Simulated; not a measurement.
# Simulated STM of Au(110)-(1x2) missing row

Aim: Tersoff-Hamann images and vacuum spectra of Au(110)-(1x2) missing row.

Program: an electronic-structure code. Level of theory: plane-wave DFT, PBE, built-in PAW, in the first sound run; inputs show where later runs differ. Results are calculated unless marked as measured.

## Step 1: The starting structure

The cell holds 9 atoms: 9 Au. Its edges and angles: a = 8.160 Å, b = 2.885 Å, c = 22.770 Å, α = 90.0°, β = 90.0°, γ = 90.0°. Vacuum lies along c.

## Step 2: Relaxation

The structure is relaxed first, because levels and dipoles at a surface follow the positions of the outer atoms.

The input, input.yaml:

```yaml
crystal:
  lattice:
    - [8.16, 0.0, 0.0]
    - [0.0, 2.8849956672, 0.0]
    - [0.0, 0.0, 22.7699913345]
  atoms:
    - { symbol: Au, position: [0.0, 0.0, 0.3732983415] }
    - { symbol: Au, position: [0.5, 0.0, 0.3732983415] }
    - { symbol: Au, position: [0.25, 0.5, 0.4366491707] }
    - { symbol: Au, position: [0.75, 0.5, 0.4366491707] }
    - { symbol: Au, position: [0.0, 0.0, 0.5] }
    - { symbol: Au, position: [0.5, 0.0, 0.5] }
    - { symbol: Au, position: [0.25, 0.5, 0.5633508293] }
    - { symbol: Au, position: [0.75, 0.5, 0.5633508293] }
    - { symbol: Au, position: [0.0, 0.0, 0.6267016585] }
kpoints:
  mp_grid: { grid: [4, 10, 1] }
hamiltonian:
  xc: pbe
scf:
  occupations: { method: fermi_dirac, width: 0.1 }
  convergence: { dr2_threshold: 1.0e-08 }
efield:
  axis: 3
  dipole_correction: true
  ramp_position: 0.97
  ramp_width: 0.06
relax:
  f_tol: 0.015
  max_steps: 90
  constraints: [{ sites: [0, 1, 2, 3] }]
output:
  write_potential: true
  write_density: true
  volumetric_format: npy
```

Command:

```sh
$ dft run input.yaml --threads 4 --pin off --max-ram 6144MiB --backend cpu --events-out ev --progress --plain --runs-dir out
```

Numbers of over 12 decimals in the logs are rounded to 6 here.

What it wrote:

```text
Engine: dft, aarch64-unknown-linux-gnu
Pseudopotentials: kind: paw
Pseudopotential: Au, paw, valence charge 19, recommended cutoff 420 eV (normal), Au.paw
Functional definition: PBE
  parameter kappa = 0.804
  parameter beta = 0.066725
  exchange = pbe_x(kappa = kappa, mu = beta*pi^2/3)
  correlation = pbe_c(beta = beta)
Crystal: 9 atoms, lattice volume = 536.041 Å³
Basis set: ecut = 420 eV, 10507 PW (Γ), exchange–correlation on 120×40×320 points (8 copies of the dense FFT grid, shifted against one another)
Bands: 103, of which v1, the nominal top of the filled ones, is band 86 counted from 1 (85 counted from 0)
Symmetry: 4 space group operations
Space group: Pmm2 (ITA 25), of the structure as read, at distance tolerance 8.1e-5 Å
k-points: 18 of 40
Non-local potential: Au, projectors of the file, l = 0: 3, l = 1: 2, l = 2: 2, l = 3: 1
PAW form: soft (Blöchl's): semilocal exchange-correlation on the pseudo side does not see the compensation charge
PAW one-centre angular grid: Au, 590 points (default); XC on 64 Gauss nodes
Initial density: superposition of atomic densities (neutral atoms: chi_scale 0, normalization atom), corrected by the library's trained network
Initial wavefunctions: pseudopotential atomic-orbital guess
Functional: x = pbe(κ = 0.804, μ = 0.219515), c = pbe(β = 0.066725)
SCF iter   1: F=—  HF=-118341.240439 eV  |F-HF|=—  |Δ(HF+E_count)|=         —  Δρ=2.13e-3  dr2=1.62e-1  ethr=1.77e-3  p=-0.004 e·Å  D=-1.41e-3 V/Å  ΔV_dip=0.03 eV  dr2_dipole=8.35e-4  V_vac-E_F(+/−)=4.69/4.66 eV  ⟨swp⟩=8.3  Hψ=8092  notcnv=0  defer=59
efield: sawtooth ramp at fractional position 0.9700 (set: `efield.ramp_position`, or a place that a band, a saddle search or an elastic batch's reference lends), width 0.0600; the density the first Hamiltonian is built on has a dipole p = -0.004 e·Å; the dipole correction subtracts the counter field D = -1.41e-3 V/Å, which shifts the + side's vacuum level by +0.03 eV against the − side's; the planar-averaged density in the ramp window peaks in size at 1.2e-5 e/Å³
preconditioner: auto → LDOS  [metal: Δε(μ)=0.042 eV  Ē_g=8.362 eV  σ=0.100 eV  W_gap=0.10  n_scr=78 (ndim 8)  ℏωp=16.0 eV  f_vac=0.644  D(μ)=2.59/eV (n_scr^D=12)  β→1.0]
SCF iter   2: F=—  HF=-118341.263312 eV  |F-HF|=—  |Δ(HF+E_count)|=   2.29e-2  Δρ=2.37e-3  dr2=1.19e-1  ethr=9.49e-5  p=-0.015 e·Å  D=-5.13e-3 V/Å  ΔV_dip=0.12 eV  dr2_dipole=4.59e-5  V_vac-E_F(+/−)=5.17/5.05 eV  ⟨swp⟩=2.9  Hψ=4211  notcnv=0  defer=112
SCF iter   3: F=—  HF=-118341.242149 eV  |F-HF|=—  |Δ(HF+E_count)|=   2.12e-2  Δρ=4.42e-4  dr2=2.62e-3  ethr=6.95e-5  p=-0.011 e·Å  D=-3.56e-3 V/Å  ΔV_dip=0.08 eV  dr2_dipole=1.33e-6  V_vac-E_F(+/−)=5.05/4.97 eV  ⟨swp⟩=2.1  Hψ=2609  notcnv=0  defer=112
SCF iter   4: F=—  HF=-118341.242115 eV  |F-HF|=—  |Δ(HF+E_count)|=   3.38e-5  Δρ=1.38e-4  dr2=2.10e-4  ethr=1.53e-6  p=-0.010 e·Å  D=-3.50e-3 V/Å  ΔV_dip=0.08 eV  dr2_dipole=1.83e-6  V_vac-E_F(+/−)=5.05/4.97 eV  ⟨swp⟩=2.4  Hψ=2853  notcnv=0  defer=112
SCF iter   5: F=—  HF=-118341.242105 eV  |F-HF|=—  |Δ(HF+E_count)|=   1.01e-5  Δρ=5.21e-5  dr2=3.32e-5  ethr=1.23e-7  p=-0.010 e·Å  D=-3.39e-3 V/Å  ΔV_dip=0.08 eV  dr2_dipole=6.75e-7  V_vac-E_F(+/−)=5.05/4.97 eV  ⟨swp⟩=2.4  Hψ=2872  notcnv=0  defer=112
SCF iter   6: F=—  HF=-118341.242072 eV  |F-HF|=—  |Δ(HF+E_count)|=   3.31e-5  Δρ=1.62e-5  dr2=1.88e-6  ethr=1.94e-8  p=-0.010 e·Å  D=-3.46e-3 V/Å  ΔV_dip=0.08 eV  dr2_dipole=2.72e-8  V_vac-E_F(+/−)=5.05/4.97 eV  ⟨swp⟩=2.9  Hψ=3115  notcnv=0  defer=112
SCF iter   7: F=—  HF=-118341.241758 eV  |F-HF|=—  |Δ(HF+E_count)|=   3.14e-4  Δρ=5.49e-6  dr2=1.79e-7  ethr=1.10e-9  p=-0.010 e·Å  D=-3.46e-3 V/Å  ΔV_dip=0.08 eV  dr2_dipole=1.32e-8  V_vac-E_F(+/−)=5.05/4.98 eV  ⟨swp⟩=2.5  Hψ=3028  notcnv=0  defer=105
SCF iter   8: F=—  HF=-118341.241758 eV  |F-HF|=—  |Δ(HF+E_count)|=   2.36e-7  Δρ=1.94e-6  dr2=3.25e-8  ethr=1.05e-10  p=-0.010 e·Å  D=-3.46e-3 V/Å  ΔV_dip=0.08 eV  dr2_dipole=7.49e-10  V_vac-E_F(+/−)=5.05/4.98 eV  ⟨swp⟩=2.0  Hψ=2643  notcnv=0  defer=105
SCF iter   9: F=-118341.241758 eV  HF=-118341.241758 eV  |F-HF|=1.92e-8  |Δ(HF+E_count)|=   2.72e-8  Δρ=5.32e-7  dr2=1.47e-9  ethr=5.85e-12  p=-0.010 e·Å  D=-3.46e-3 V/Å  ΔV_dip=0.08 eV  dr2_dipole=2.33e-11  V_vac-E_F(+/−)=5.05/4.98 eV  ⟨swp⟩=10.0  Hψ=12813  notcnv=0
SCF 1 converged in 9 iterations: F = -118341.241758 eV  dr2 = 1.47e-9
  greatest PAW one-centre occupation: 1.000 electrons in one spin orbital (limit 2), on the Au atom at site 5 (counted from 0), in its partial waves of l = 0
relax step   1: F+E_penalty+E_count = -118341.24175805 eV  Δ(F+E_penalty+E_count) = +0.000e0 eV  max|allowed force component| = 8.588e-1 eV/Å  Δτ_max = 0.0000 Å  (9 SCF iters, accepted)
Initial density: handed on by an earlier stage of this run
Initial wavefunctions: those handed on with the density
iter 1 solved again at ethr=6.83e-5 eV; its pass at ethr=3.10e-3 eV (dr2=1.17e-1 eV) is discarded
SCF iter   1: F=—  HF=-118341.438461 eV  |F-HF|=—  |Δ(HF+E_count)|=         —  Δρ=4.46e-3  dr2=1.13e-1  ethr=6.83e-5  p=-0.010 e·Å  D=-3.47e-3 V/Å  ΔV_dip=0.08 eV  dr2_dipole=7.29e-3  V_vac-E_F(+/−)=5.09/5.01 eV  ⟨swp⟩=1.9  Hψ=7459  notcnv=0  defer=111
efield: sawtooth ramp at fractional position 0.9700 (set: `efield.ramp_position`, or a place that a band, a saddle search or an elastic batch's reference lends), width 0.0600; the density the first Hamiltonian is built on has a dipole p = -0.010 e·Å; the dipole correction subtracts the counter field D = -3.47e-3 V/Å, which shifts the + side's vacuum level by +0.08 eV against the − side's; the planar-averaged density in the ramp window peaks in size at 1.2e-5 e/Å³
preconditioner: auto → LDOS  [metal: Δε(μ)=0.073 eV  Ē_g=8.385 eV  σ=0.100 eV  W_gap=0.18  n_scr=78 (ndim 8)  ℏωp=16.0 eV  f_vac=0.640  D(μ)=2.52/eV (n_scr^D=12)  β→1.0]
SCF iter   2: F=—  HF=-118341.450186 eV  |F-HF|=—  |Δ(HF+E_count)|=   1.17e-2  Δρ=3.22e-3  dr2=1.69e-1  ethr=6.58e-5  p=0.003 e·Å  D=9.10e-4 V/Å  ΔV_dip=-0.02 eV  dr2_dipole=1.66e-2  V_vac-E_F(+/−)=4.99/5.01 eV  ⟨swp⟩=2.0  Hψ=3318  notcnv=0  defer=111
SCF iter   3: F=—  HF=-118341.414329 eV  |F-HF|=—  |Δ(HF+E_count)|=   3.59e-2  Δρ=6.51e-4  dr2=3.40e-3  ethr=6.58e-5  p=-0.008 e·Å  D=-2.86e-3 V/Å  ΔV_dip=0.07 eV  dr2_dipole=8.45e-5  V_vac-E_F(+/−)=5.08/5.01 eV  ⟨swp⟩=2.1  Hψ=3222  notcnv=0  defer=111
SCF iter   4: F=—  HF=-118341.413890 eV  |F-HF|=—  |Δ(HF+E_count)|=   4.39e-4  Δρ=2.52e-4  dr2=7.83e-4  ethr=1.99e-6  p=-0.008 e·Å  D=-2.65e-3 V/Å  ΔV_dip=0.06 eV  dr2_dipole=4.86e-6  V_vac-E_F(+/−)=5.07/5.01 eV  ⟨swp⟩=2.6  Hψ=3037  notcnv=0  defer=111
[...]
SCF iter   6: F=—  HF=-118341.427927 eV  |F-HF|=—  |Δ(HF+E_count)|=   3.95e-5  Δρ=1.28e-5  dr2=2.00e-6  ethr=1.77e-8  p=-0.008 e·Å  D=-2.74e-3 V/Å  ΔV_dip=0.06 eV  dr2_dipole=5.87e-10  V_vac-E_F(+/−)=5.07/5.01 eV  ⟨swp⟩=2.0  Hψ=2625  notcnv=0  defer=112
SCF iter   7: F=—  HF=-118341.427621 eV  |F-HF|=—  |Δ(HF+E_count)|=   3.07e-4  Δρ=3.96e-6  dr2=1.25e-7  ethr=1.17e-9  p=-0.008 e·Å  D=-2.74e-3 V/Å  ΔV_dip=0.06 eV  dr2_dipole=4.27e-9  V_vac-E_F(+/−)=5.07/5.01 eV  ⟨swp⟩=2.0  Hψ=2718  notcnv=0  defer=112
SCF iter   8: F=—  HF=-118341.427621 eV  |F-HF|=—  |Δ(HF+E_count)|=   1.22e-7  Δρ=1.31e-6  dr2=1.35e-8  ethr=7.31e-11  p=-0.008 e·Å  D=-2.74e-3 V/Å  ΔV_dip=0.06 eV  dr2_dipole=2.36e-11  V_vac-E_F(+/−)=5.07/5.01 eV  ⟨swp⟩=2.0  Hψ=3200  notcnv=0  defer=112
SCF iter   9: F=-118341.427621 eV  HF=-118341.427621 eV  |F-HF|=3.52e-9  |Δ(HF+E_count)|=   8.47e-9  Δρ=3.71e-7  dr2=6.54e-10  ethr=5.85e-12  p=-0.008 e·Å  D=-2.74e-3 V/Å  ΔV_dip=0.06 eV  dr2_dipole=4.05e-11  V_vac-E_F(+/−)=5.07/5.01 eV  ⟨swp⟩=9.9  Hψ=12364  notcnv=0
SCF 3 converged in 9 iterations: F = -118341.427621 eV  dr2 = 6.54e-10
relax step   3: F+E_penalty+E_count = -118341.42762068 eV  Δ(F+E_penalty+E_count) = -1.422e-2 eV  max|allowed force component| = 2.015e-2 eV/Å  Δτ_max = 0.0679 Å  (9 SCF iters, accepted)
SCF iter   1: F=—  HF=-118341.428564 eV  |F-HF|=—  |Δ(HF+E_count)|=         —  Δρ=3.23e-4  dr2=6.22e-4  ethr=3.67e-6  p=-0.008 e·Å  D=-2.74e-3 V/Å  ΔV_dip=0.06 eV  dr2_dipole=8.98e-7  V_vac-E_F(+/−)=5.08/5.01 eV  ⟨swp⟩=3.0  Hψ=4136  notcnv=0  defer=114
efield: sawtooth ramp at fractional position 0.9700 (set: `efield.ramp_position`, or a place that a band, a saddle search or an elastic batch's reference lends), width 0.0600; the density the first Hamiltonian is built on has a dipole p = -0.008 e·Å; the dipole correction subtracts the counter field D = -2.74e-3 V/Å, which shifts the + side's vacuum level by +0.06 eV against the − side's; the planar-averaged density in the ramp window peaks in size at 5.5e-6 e/Å³
preconditioner: auto → LDOS  [metal: Δε(μ)=0.127 eV  Ē_g=8.344 eV  σ=0.100 eV  W_gap=0.30  n_scr=78 (ndim 8)  ℏωp=16.0 eV  f_vac=0.637  D(μ)=2.52/eV (n_scr^D=12)  β→1.0]
SCF iter   2: F=—  HF=-118341.428663 eV  |F-HF|=—  |Δ(HF+E_count)|=   9.89e-5  Δρ=2.88e-4  dr2=1.09e-3  ethr=3.64e-7  p=-0.008 e·Å  D=-2.67e-3 V/Å  ΔV_dip=0.06 eV  dr2_dipole=3.74e-5  V_vac-E_F(+/−)=5.07/5.01 eV  ⟨swp⟩=2.8  Hψ=3706  notcnv=0  defer=114
SCF iter   3: F=—  HF=-118341.428418 eV  |F-HF|=—  |Δ(HF+E_count)|=   2.46e-4  Δρ=5.21e-5  dr2=3.15e-5  ethr=3.64e-7  p=-0.009 e·Å  D=-2.95e-3 V/Å  ΔV_dip=0.07 eV  dr2_dipole=4.89e-10  V_vac-E_F(+/−)=5.08/5.01 eV  ⟨swp⟩=2.0  Hψ=2950  notcnv=0  defer=114
SCF iter   4: F=—  HF=-118341.428363 eV  |F-HF|=—  |Δ(HF+E_count)|=   5.49e-5  Δρ=2.70e-5  dr2=9.80e-6  ethr=1.84e-8  p=-0.008 e·Å  D=-2.84e-3 V/Å  ΔV_dip=0.06 eV  dr2_dipole=7.05e-8  V_vac-E_F(+/−)=5.08/5.01 eV  ⟨swp⟩=2.7  Hψ=3328  notcnv=0  defer=114
SCF iter   5: F=—  HF=-118341.428049 eV  |F-HF|=—  |Δ(HF+E_count)|=   3.14e-4  Δρ=8.26e-6  dr2=4.97e-7  ethr=5.73e-9  p=-0.009 e·Å  D=-2.88e-3 V/Å  ΔV_dip=0.07 eV  dr2_dipole=3.20e-10  V_vac-E_F(+/−)=5.08/5.01 eV  ⟨swp⟩=2.0  Hψ=2627  notcnv=0  defer=114
SCF iter   6: F=—  HF=-118341.428049 eV  |F-HF|=—  |Δ(HF+E_count)|=   6.25e-8  Δρ=1.72e-6  dr2=2.89e-8  ethr=2.91e-10  p=-0.009 e·Å  D=-2.88e-3 V/Å  ΔV_dip=0.07 eV  dr2_dipole=1.30e-10  V_vac-E_F(+/−)=5.08/5.01 eV  ⟨swp⟩=2.0  Hψ=2836  notcnv=0  defer=114
SCF iter   7: F=-118341.428049 eV  HF=-118341.428049 eV  |F-HF|=5.49e-9  |Δ(HF+E_count)|=   2.47e-8  Δρ=4.97e-7  dr2=2.02e-9  ethr=5.85e-12  p=-0.009 e·Å  D=-2.88e-3 V/Å  ΔV_dip=0.07 eV  dr2_dipole=1.14e-11  V_vac-E_F(+/−)=5.08/5.01 eV  ⟨swp⟩=10.0  Hψ=12818  notcnv=0
SCF 4 converged in 7 iterations: F = -118341.428049 eV  dr2 = 2.02e-9
relax step   4: F+E_penalty+E_count = -118341.42804898 eV  Δ(F+E_penalty+E_count) = -4.283e-4 eV  max|allowed force component| = 8.794e-3 eV/Å  Δτ_max = 0.0139 Å  (7 SCF iters, accepted)
NSCF: frozen V_eff on 18 k-points
the search or the solves at the SCF's close seem to have found levels that the self-consistency loop had missed (the run counts 1). By its estimate they hold under 1e-12 electrons; where the run keeps them, the occupations were computed again with them
WARN: The output density's exchange-correlation potential varies sharply where the density is thin. Do not read a vacuum level from v_tot or v_xc, or from such a field of the output density. On a cell that repeats whose density bears no net charge and no dipole along the vacuum's axis use v_es (v_loc + v_h of the components); under efield.dipole_correction with no amplitude use v_es + v_field, which holds any externa [...]
SCF converged after 7 iterations
Free energy (F): -118341.428049 eV
Harris-Foulkes:  -118341.428049 eV  (|F-HF|=5.49e-9)
Internal energy: -118341.342402 eV  (E = F + TS)
E sigma→0 (E₀):  -118341.385225 eV
Entropy (-TS):   -0.085647 eV (-9.516 meV/atom)
Fermi energy:    2.237055 eV
Dipole field:    D = -0.002885 V/Å  (p = -0.008548 e·Å, saw-weighted, corrected)
Work function:   Φ+ = 5.0779 eV   Φ− = 5.0122 eV
Levels:          The Fermi level and band energies are counted from a zero that moves with the ramp; work functions are not
--- Per-component energies (eV) ---
  E_band       = -4917.256428
  E_kinetic    = 5436.144673
  E_local      = -226075.947379  (includes V_loc(G=0)·N_el)
  E_nonlocal   = 670.473744
  E_hartree    = 110388.233752
  E_xc         = -2043.958627
  E_vxc        = -2465.404900  (∫ρ·V_xc dr)
  E_paw        = -87362.802350  (= ΣΔE_a)
  E_vpaw       = -3258.892924  (= ΣTr[D̂ρ^β])
  E_aug_tail   = 0.013043  (compensation charges beyond the density's cutoff)
  E_efield     = 0.000012  (sawtooth field / dipole correction)
  E_vefield    = -0.115589  (∫n·V_field dr)
  E_ewald      = 80646.500730
  E_smearing   = -0.085647  (= −TS)
  E_closure    = -0.000000  (closes the sum)
  Σ components = -118341.428049   (vs F -118341.428049, Δ=0.00e0)
--- Forces (eV/Å), atoms counted from 1 ---
  atom   1  Au    -0.00000000    -0.00000000     0.11164855
  atom   2  Au    -0.00000000     0.00000000     0.31205404
  atom   3  Au     0.21130036    -0.00000000    -0.21016052
  atom   4  Au    -0.21130036     0.00000000    -0.21016052
  atom   5  Au    -0.00000000    -0.00000000     0.00158441
  atom   6  Au    -0.00000000     0.00000000    -0.00402590
  atom   7  Au     0.00033551    -0.00000000     0.00391772
  atom   8  Au    -0.00033551     0.00000000     0.00391772
  atom   9  Au     0.00000000    -0.00000000    -0.00879382
  max |Σ_I F_I| component: 1.83e-5 eV/Å
--- Band table (eV; the first three rows and the last of 18) ---
  k-point 0: bands = [... 82 lower, 0.4742, 0.5192, 0.5731, 0.7825, 1.2176, 1.3924, 2.8476, 2.9134, ... 13 higher]
  k-point 1: bands = [... 82 lower, 0.4171, 0.4791, 0.5706, 0.9029, 1.6933, 1.7564, 3.1280, 3.5177, ... 13 higher]
  k-point 2: bands = [... 82 lower, 0.6009, 0.7235, 0.9275, 1.3453, 2.3784, 2.3990, 3.6770, 4.8447, ... 13 higher]
  k-point 17: bands = [... 82 lower, 2.7586, 2.7891, 2.7934, 3.9414, 3.9945, 4.3170, 4.4646, 5.6123, ... 13 higher]
--- Relaxed structure (4 steps of the walk, 4 accepted, 0 SCFs on fresh bases) ---
  F+E_penalty+E_count = -118341.42804898 eV   max|allowed force component| = 8.794e-3 eV/Å
  atoms:
    - { symbol: Au, position: [0.0, 0.0, 0.373298] }
    - { symbol: Au, position: [0.5, 0.0, 0.373298] }
    - { symbol: Au, position: [0.25, 0.500000, 0.4366491707] }
    - { symbol: Au, position: [0.75, 0.500000, 0.4366491707] }
    - { symbol: Au, position: [0, 0, 0.501980] }
    - { symbol: Au, position: [0.5, 0, 0.510876] }
    - { symbol: Au, position: [0.255797, 0.500000, 0.573036] }
    - { symbol: Au, position: [0.744203, 0.500000, 0.573036] }
    - { symbol: Au, position: [0, 0, 0.628563] }
```

Elapsed: 2.8 min, on 4 threads of Arm Neoverse N1, shared host; peak memory 1.6 GiB; 11 min of CPU time.

Relaxation path:

```csv
step,energy less that of the first step (eV),largest force component (eV/Å)
1,0.0000,0.8588
2,-0.1716,0.1792
3,-0.1859,0.0202
4,-0.1863,0.0088
```

Forces are held to the 4 operations that the run works with; a distortion that breaks them can't arise in this run.

The atoms that moved most (Å):

```csv
atom,dx,dy,dz,length
Au6,0.000,0.000,0.248,0.248
Au8,-0.047,0.000,0.221,0.226
Au7,0.047,0.000,0.221,0.226
Au5,0.000,0.000,0.045,0.045
Au9,0.000,0.000,0.042,0.042
```

This step gave:

- energy at zero smearing: -118341.3852 eV
- work function, upper face: 5.078 eV
- work function, lower face: 5.012 eV
- dipole along the normal: -0.008548 e·Å
- step between the vacuum levels: 0.06570 eV

The relaxation took 4 steps and lowered the energy by 0.19 eV; the largest force on the free atoms ends at 0.0088 eV/Å.

The work function of the upper face is 5.08 eV.

[end of part 1 of 3]

[Logs are printed without paths, hosts, clocks, repeated set-up lines and the standing remarks that a program may print on its own settings, such as how far it seeks lower states.]

[Hosts, paths, dates, database ids (printed as entryN), source tags and the programs' standing remarks are cut or masked in the printed files.]
